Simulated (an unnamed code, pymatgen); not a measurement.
# Powder indexing, worked

The list is the powder pattern of one crystalline phase, taken with neutrons of λ = 1.5402 Å. Its formula is Tl3Si. Its calculated density is 9.89 g/cm³.

Calculated pattern (pymatgen): kinematic powder neutron diffraction, constant wavelength, bound coherent scattering lengths of natural elements, Lorentz factor 1/(sin² θ cos θ), nuclear scattering alone, isotropic B of 0.32 Å² (Tl) and 0.61 Å² (Si). Listed are lines of intensity 0.1 or more between 5° and 95°.

2θ in degrees (relative intensity): 18.635 (5.2), 26.472 (5.2), 32.571 (100), 37.787 (57), 42.450 (4.3), 46.729 (3.7), 54.508 (58), 58.118 (3.2), 61.592 (2.3), 64.956 (87), 68.229 (27), 71.430 (1.9), 74.571 (3.6), 80.724 (16), 83.756 (3.1), 86.770 (2.3), 89.776 (57), 92.781 (55)

**Task.** Index the lines, give the cell and say what the absences tell of the space group.

Take 1/d² = (2 sin θ/λ)² for each line. The values are whole multiples N of one number, 0.044200 Å⁻², so the metric is cubic with N = h² + k² + l².

| 2θ (°) | 1/d² (Å⁻²) | N | hkl | a = d√N (Å) |
| --- | --- | --- | --- | --- |
| 18.635 | 0.04420 | 1 | 100 | 4.7565 |
| 26.472 | 0.08840 | 2 | 110 | 4.7566 |
| 32.571 | 0.13260 | 3 | 111 | 4.7566 |
| 37.787 | 0.17680 | 4 | 200 | 4.7565 |
| 42.450 | 0.22100 | 5 | 210 | 4.7565 |
| 46.729 | 0.26520 | 6 | 211 | 4.7566 |
| 54.508 | 0.35360 | 8 | 220 | 4.7565 |
| 58.118 | 0.39780 | 9 | 221, 300 | 4.7565 |
| 61.592 | 0.44199 | 10 | 310 | 4.7565 |
| 64.956 | 0.48620 | 11 | 311 | 4.7565 |
| 68.229 | 0.53039 | 12 | 222 | 4.7566 |
| 71.430 | 0.57460 | 13 | 320 | 4.7565 |
| 74.571 | 0.61879 | 14 | 321 | 4.7565 |
| 80.724 | 0.70719 | 16 | 400 | 4.7565 |
| 83.756 | 0.75140 | 17 | 410, 322 | 4.7565 |
| 86.770 | 0.79559 | 18 | 411, 330 | 4.7565 |
| 89.776 | 0.83980 | 19 | 331 | 4.7565 |
| 92.781 | 0.88400 | 20 | 420 | 4.7565 |

Cell: a = 4.7565 Å; volume 107.6 Å³.

In the true structure no condition holds for general hkl: the lattice is primitive. The space group sets no further condition on zones or rows. Absences alone leave P23, Pm-3, P432, P-43m and Pm-3m; intensities must choose among them.

Z = ρV/(1.6605 M) = 9.89 × 107.6/(1.6605 × 641.24) = 1.00, so Z = 1.

The structure behind the pattern is Tl₃Si in Pm-3m (no. 221):

| site | atom | x | y | z |
| --- | --- | --- | --- | --- |
| 3c | Tl | 1/2 | 1/2 | 0 |
| 1a | Si | 0 | 0 | 0 |

The structure is made up (other elements in a known structure type) and was relaxed with DFT (r2SCAN) in that symmetry; it need not be stable.

Run times and hardware (Tl3Si), all on 4 threads of Intel Xeon Platinum 8488C (Sapphire Rapids), shared host:

| program | run | level | atoms | k-mesh | cutoff | wall time |
| --- | --- | --- | --- | --- | --- | --- |
| pymatgen | neutron powder pattern | – | – | – | – | 1.1 s |
| unnamed code | cell relaxation | r2SCAN | 4 | 6×6×6 | 500 eV | 3.8 s |

[A formula made up here can match a known compound.]
